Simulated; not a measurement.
# Σ13 (510)[001] symmetric tilt boundary in BaF2 (156 atoms): cost and accuracy of settings, part 2 of 2

One fixed geometry of Σ13 (510)[001] symmetric tilt boundary in BaF2 (156 atoms) is solved on a ladder of settings. A setting counts as converged where the r.m.s. difference of forces stays under 1 % of the r.m.s. force.

Kohn-Sham DFT, PBE, PAW (set soft_2), plane waves.

The cell: 52 Ba and 104 F. The host structure and its lattice constant were typed by rule, without a check against the phase diagram. Spin–orbit coupling is left out.

So far. Step 8 (Support functions medium): Forces differ from the reference by 0.31 meV/Å r.m.s., 0.044 % of their size, well within a tolerance of 1 %; the energy by -5.0 meV/atom. It took 15 min and 61 cycles; the reference's time can't be set against it, since the two runs asked for unlike analyses. Step 9 (Support functions low): Forces differ from the reference by 0.57 meV/Å r.m.s., 0.082 % of their size, well within a tolerance of 1 %; the energy by -5.0 meV/atom.

**11. The reference in detail**

With the settings judged, the reference run is read for its physics.

Neighbours are counted within 3.18 Å (F-Ba).

Length of the force by element and coordination:

```
element  coordination  atoms  mean length of the force (eV/Å)  spread  least  most
     Ba           all     52                             1.39   0.945  0.193  3.42
     Ba             4      8                             2.42    1.02  0.897  3.42
     Ba             6      4                             3.00   0.259   2.74  3.29
     Ba             8     40                             1.03   0.588  0.193  2.23
      F           all    104                            0.717   0.480  0.110  1.86
      F             2     16                             1.09   0.429  0.642  1.69
      F             3      8                             1.67   0.144   1.52  1.86
      F             4     80                            0.547   0.336  0.110  1.29
```

Löwdin charges by element and coordination (they lack the spilled electrons, 0.080 e an atom on average):

```
element  coordination  atoms  mean charge (e)  spread   least    most
     Ba           all     52             1.78  0.0705    1.52    1.83
     Ba             4      8             1.67   0.131    1.52    1.81
     Ba             6      4             1.78  0.0489    1.73    1.83
     Ba             8     40             1.80  0.0045    1.79    1.81
      F           all    104           -0.769  0.0444  -0.788  -0.606
      F             2     16           -0.685   0.065  -0.763  -0.606
      F             3      8           -0.762  0.0019  -0.764  -0.759
      F             4     80           -0.786  0.0023  -0.788  -0.779
```

By region:

```
     region  atoms  mean length of the force (eV/Å)
lower grain     78                             0.94
upper grain     78                            0.945
```

States in the cell by windows of 1 eV, zero at the Fermi level; the larger projections on atomic orbitals stand beside the total:

```
from (eV)  to (eV)  total    F p  upper grain  lower grain   Ba p
      -18      -15    0.0    0.0          0.0          0.0    0.0
      -15      -14   26.4    0.4         14.1         12.3   25.7
      -14      -13    9.6    0.2          3.9          5.7    9.4
      -13      -12   17.0    0.6          9.4          7.6   16.2
      -12      -11   88.4    4.1         48.2         40.2   83.5
      -11      -10  122.6    5.8         56.4         66.1  115.4
      -10       -9   37.0    1.9         21.6         15.4   34.7
       -9       -8   11.0    0.5          2.4          8.6   10.3
       -8       -7    0.0    0.0          0.0          0.0    0.0
       -7       -6    0.1    0.1          0.1          0.0    0.0
       -6       -5   52.9   49.5         25.5         26.2    1.3
       -5       -4   84.8   80.0         47.6         35.4    1.6
       -4       -3  237.4  224.5        115.0        117.8    5.5
       -3       -2  148.3  141.3         68.4         77.6    3.7
       -2       -1   30.4   29.1         15.2         14.6    0.5
       -1        0   70.4   66.0         34.3         34.4    0.7
        0        1    8.7    2.4          2.3          2.3    0.1
        1        2   11.2    0.4          1.4          1.5    0.1
        2        3   16.3    0.4          1.0          1.0    0.0
        3        4   23.8    0.5          2.4          2.3    0.1
        4        5   57.6    1.5          5.9          5.5    0.2
```

The curve was stored every 0.100 eV, coarse against its broadening of 0.08 eV, so these counts are rough.

Between -26 and -18 eV lie 273 more states.

The levels nearest the highest filled one (over half full), pooled over k-points and spins:

```
level less the highest filled one (eV)  occupation
                               -0.0866           2
                               -0.0815           2
                               -0.0752           2
                               -0.0733           2
                               -6.0e-4        1.41
                                     0        1.38
                                0.0176       0.619
                                0.0184       0.588
                                0.0603       0.004
                                0.0913           0
                                 0.104           0
                                 0.127           0
```

Planar average of the electrostatic potential energy along the normal, with the Fermi level as zero, after a running mean with a triangular window 4 Å wide at its base:

```
height (Å)  potential energy (eV)
       0.0                   0.40
       1.0                  -1.33
       2.0                  -1.97
       2.9                  -2.06
       3.9                  -2.05
       5.0                  -2.01
       6.0                  -1.98
       7.0                  -1.97
       8.0                  -2.02
       8.9                  -2.04
       9.9                  -2.02
      11.0                  -2.06
      12.0                  -2.15
      13.0                  -2.15
      14.0                  -1.70
      14.9                  -0.39
      15.9                   1.51
      16.9                   1.46
      18.0                  -0.38
      19.0                  -1.66
      20.0                  -1.99
      20.9                  -2.07
      21.9                  -2.10
      22.9                  -2.09
      24.0                  -2.07
      25.0                  -2.09
      26.0                  -2.16
      26.9                  -2.20
      27.9                  -2.20
      28.9                  -2.20
      29.9                  -2.20
      31.0                  -2.05
      32.0                  -1.14
      32.9                   0.49
      33.9                   1.76
      34.9                   0.68
```

Electrostatic potential energy in the ca plane at fractional y = 0.001, with atoms of F and Ba within 0.2 Å of it. With pseudopotentials it is smooth inside the atoms' cores, unlike the true potential.

Values in eV, 9 rows by 16 columns, each cell a mean:
```
-26   1   8   9   9   4   2   8   8   4   6   9  10  11  12  11
 -5   7   8   9   6   5   7  -7  -9   8   7   6   9  10  12  11
  7   8   5   4   2   5   9  -8 -11   9   6   2   5   6  11  10
  9   7 -10 -15   6   9   8   8   8   8  10   7 -14 -11   8   9
  9   6 -19 -25   4   9   8   9   9   8   9   5 -22 -18   7   8
  8   7  -6 -10   6   9   9   5   4   9   9   7  -6  -4   9   9
  5   8   6   6   2   4   9 -13 -15   9   3   0   7   8  11  10
-13   5   9   9   8   6   6   0  -1   6   6   8  10  11  12  11
-28   0   8   9   9   4   1   8   8   2   4   9  10  11  12  11
```
Columns run along c (16.0 Å, from fractional 0.00 to 0.46 of the cell; values clipped at the 3rd and 97th percentile), rows up along a (6.2 Å). Atoms in or near the plane, at fractional coordinates: F at (0.23, 0.76), F at (0.23, 0.25), Ba at (0.00, 0.00).

ELF in the ca plane at fractional y = 0.001, with atoms of F and Ba within 0.2 Å of it. It is the smooth field of the valence electrons, not physical close to the nuclei.

Ten even steps from '0' (0.00) to '9' (0.87), each cell a mean:
```
16971000000000036741011003652000000000000000
89840000000233112311367411220133210000000000
98410000001577620003799840002677510000100000
53000000001689861015977961015898610000110000
00000001210489872016987972016898511210110000
00000026862158751004799841015786226862000000
00000279997213420001355310002431179997300000
00001699999500000000011000000000499999610000
00001799899610000000000000000000599899710000
00000499999301210000233200001221289999400000
00000158995135641003688630014664148984100000
00000013541278862015888961026898303420000000
21000100000589861016976961016998610000110000
86200000001588740004888850004788610000110000
99720000001355311111588620111355310000000000
48961000000111024630133102541011100000000000
04982000000000147861000015773100000000000000
```
Columns run along c (16.0 Å, from fractional 0.00 to 0.46 of the cell), rows up along a (6.2 Å). Atoms in or near the plane, at fractional coordinates: F at (0.23, 0.76), F at (0.23, 0.25), Ba at (0.00, 0.00).

Forces differ by site in this geometry: F atoms with 3 neighbours bear 1.7 eV/Å on average, against 0.55 eV/Å for those with 4. Mean Löwdin charges: Ba +1.78, F -0.77 e (they miss 1.00 % of the electrons, so they add up to more than the cell's charge).

**12. Distances and neighbours**

These statistics describe the geometry on which the runs were made.

Density 4.41 g/cm³, 22.02 Å³ an atom.

Pair distribution functions g(r), in bins of 0.2 Å:

```
r (Å)  total   F-F  F-Ba  Ba-Ba
 2.60   4.09  0.00  9.20   0.00
 2.80   1.76  0.00  3.98   0.00
 3.00   1.64  3.69  0.00   0.00
 3.20   1.77  3.97  0.00   0.00
 3.40   0.08  0.00  0.18   0.00
 3.60   0.00  0.00  0.00   0.00
 3.80   0.00  0.00  0.00   0.00
 4.00   0.04  0.06  0.00   0.13
 4.20   0.02  0.04  0.00   0.00
 4.40   4.80  7.16  0.08  14.29
 4.60   0.10  0.00  0.22   0.00
 4.80   0.08  0.13  0.00   0.17
 5.00   0.42  0.11  0.83   0.00
 5.20   4.17  0.06  9.29   0.15
 5.40   1.41  2.99  0.14   0.14
 5.60   0.12  0.09  0.18   0.00
 5.80   0.08  0.15  0.00   0.12
 6.00   0.05  0.11  0.00   0.06
 6.20   1.28  1.81  0.18   3.57
 6.40   0.19  0.15  0.23   0.18
 6.60   0.14  0.09  0.21   0.12
 6.80   2.66  0.67  5.32   0.00
 7.00   2.21  4.76  0.22   0.00
 7.20   0.17  0.21  0.12   0.25
 7.40   0.18  0.16  0.16   0.31
 7.60   2.83  4.15  0.16   8.19
 7.80   0.21  0.27  0.14   0.30
```

Bonds by pair of elements; cutoffs follow the first minimum of g(r), held within bounds set by covalent radii, and pairs that aren't listed don't count as bonded:

```
pair A-B  cutoff (Å)  bonds  mean length (Å)  spread (Å)  shortest (Å)  B about A  A about B
    F-Ba        3.18    376             2.69       0.027          2.62       3.62       7.23
```

How many atoms have how many bonded neighbours:

```
element  mean   2  3   4  6   8
     Ba  7.23   0  0   8  4  40
      F  3.62  16  8  80  0   0
```

Counting bonds as in the table, 77 % of Ba atoms have 8 and 77 % of F atoms have 4 bonded neighbours.

The surroundings of F5, which has 2 bonded neighbours where the commonest count for F is 4, nearest first, numbered as they follow in the input and with coordinates relative to it.

```
 atom      x      y      z  distance (Å)  bonds  Löwdin charge (e)     Fx     Fy  Fz (eV/Å)
   F5   0.00   0.00   0.00          0.00      2              -0.64   0.28  -0.81      -0.94
  Ba4  -1.53   1.23  -1.80          2.66      8               1.81  -0.03   0.66       1.93
 Ba28   1.61  -1.82  -1.22          2.72      6               1.83  -0.09   2.97       1.39
  F24   0.01  -0.58  -3.01          3.06      4              -0.78   0.34  -0.76      -0.27
   F3   3.07   0.01   0.02          3.07      2              -0.64  -0.23  -0.82      -1.03
  F72  -0.01   3.05  -0.64          3.12      2              -0.73   0.41   0.48       0.12
   F3  -3.13   0.01   0.02          3.13      2              -0.64  -0.23  -0.82      -1.03
  F81   0.01  -1.24   2.92          3.17      2              -0.61   0.04  -0.31       0.62
  F86   0.04   1.84   3.52          3.97      3              -0.76   0.52   1.43       0.17
  F26  -3.05  -0.63  -3.04          4.35      4              -0.78  -0.27  -0.63      -0.18
   F8  -3.07   3.04  -0.59          4.36      2              -0.73  -0.41   0.51       0.10
   F2   0.04   2.43  -3.65          4.38      4              -0.79   0.08  -0.01      -0.50
  F17   0.03  -3.66  -2.41          4.38      4              -0.79  -0.28  -0.57       0.74
   F8   3.13   3.04  -0.59          4.40      2              -0.73  -0.41   0.51       0.10
  F26   3.15  -0.63  -3.04          4.42      4              -0.78  -0.27  -0.63      -0.18
  F83  -3.08  -1.21   3.00          4.46      2              -0.61  -0.01  -0.36       0.57
  F83   3.12  -1.21   3.00          4.49      2              -0.61  -0.01  -0.36       0.57
Ba151   1.57   3.65   2.34          4.61      4               1.81   0.15  -3.30      -0.38
```

The column of bonds counts only the pairs F-Ba within 3.18 Å; other neighbours, such as metal atoms beside each other in a compound, aren't counted, and periodic images can show an atom twice.

**13. Outcome**

| Item | Value |
| --- | --- |
| free energy per atom | -2523.8884 eV/atom |
| density | 4.407 g/cm³ |
| pressure | -0.1776 GPa |
| r.m.s. force component | 0.6933 eV/Å |
| wall time of the 8 DFT runs | 66 min |

In words: No finished run tests a higher cutoff or a denser k-mesh on its own, so convergence there is open, and in a cell without a clear gap sampling can be the largest error. Of the numerical variants, support functions medium (0.044 %), support functions low (0.082 %) and cutoff 350 eV (0.24 %) stay within 1 % of the reference; cutoff 300 eV (1.8 %) lies over 1 %. Among the changes of functional, dispersion, potentials or spin set against this reference, functional LDA moves the forces most, by 91 meV/Å r.m.s. (13 %). At 156 atoms the fastest of the runs at a preset level, support functions low, takes roughly 1.5 times the time of plane waves (whose run also made extra analyses, so the like-for-like ratio is larger), in 53 SCF cycles against 42. Differences between support functions and plane waves include what basis error the plane-wave run still has.

4 levels are partly filled, by over 2 % (on the run's k-points): at this level the cell shows no clear gap. Levels of broken or missing bonds inside a gap of the host would look the same. Forces differ by site in this geometry: F atoms with 3 neighbours bear 1.7 eV/Å on average, against 0.55 eV/Å for those with 4. Counting bonds as in the table, 77 % of Ba atoms have 8 and 77 % of F atoms have 4 bonded neighbours.

**Limits.** The geometry was built by rule, was displaced at random and isn't relaxed at this level: its force components are 0.69 eV/Å r.m.s.

Measured cost of this study's runs, whether or not they are used above (BaF2, 156 atoms, k-mesh 2×1×1), all on 4 threads of Intel Xeon Platinum 8488C (Sapphire Rapids), shared host:

| run | level | cutoff | wall time |
| --- | --- | --- | --- |
| SCF and DOS | PBE | 420 eV | 8.2 min |
| SCF and DOS | PBE+D3(BJ) | 420 eV | 7.9 min |
| SCF and DOS | PBE | 350 eV | 5 min |
| SCF and DOS (altered settings) | PBE | 300 eV | 4.6 min |
| SCF and DOS | LDA | 420 eV | 5.6 min |
| SCF | PBE, medium-accuracy support functions | 631 eV | 15 min |
| SCF | PBE, low-accuracy support functions | 420 eV | 13 min |

[Logs are printed without paths, hosts, clocks, repeated set-up lines and the standing remarks that a program may print on its own settings, such as how far it seeks lower states.]

[Hosts, paths, dates, database ids (printed as entryN), source tags and the programs' standing remarks are cut or masked in the printed files.]
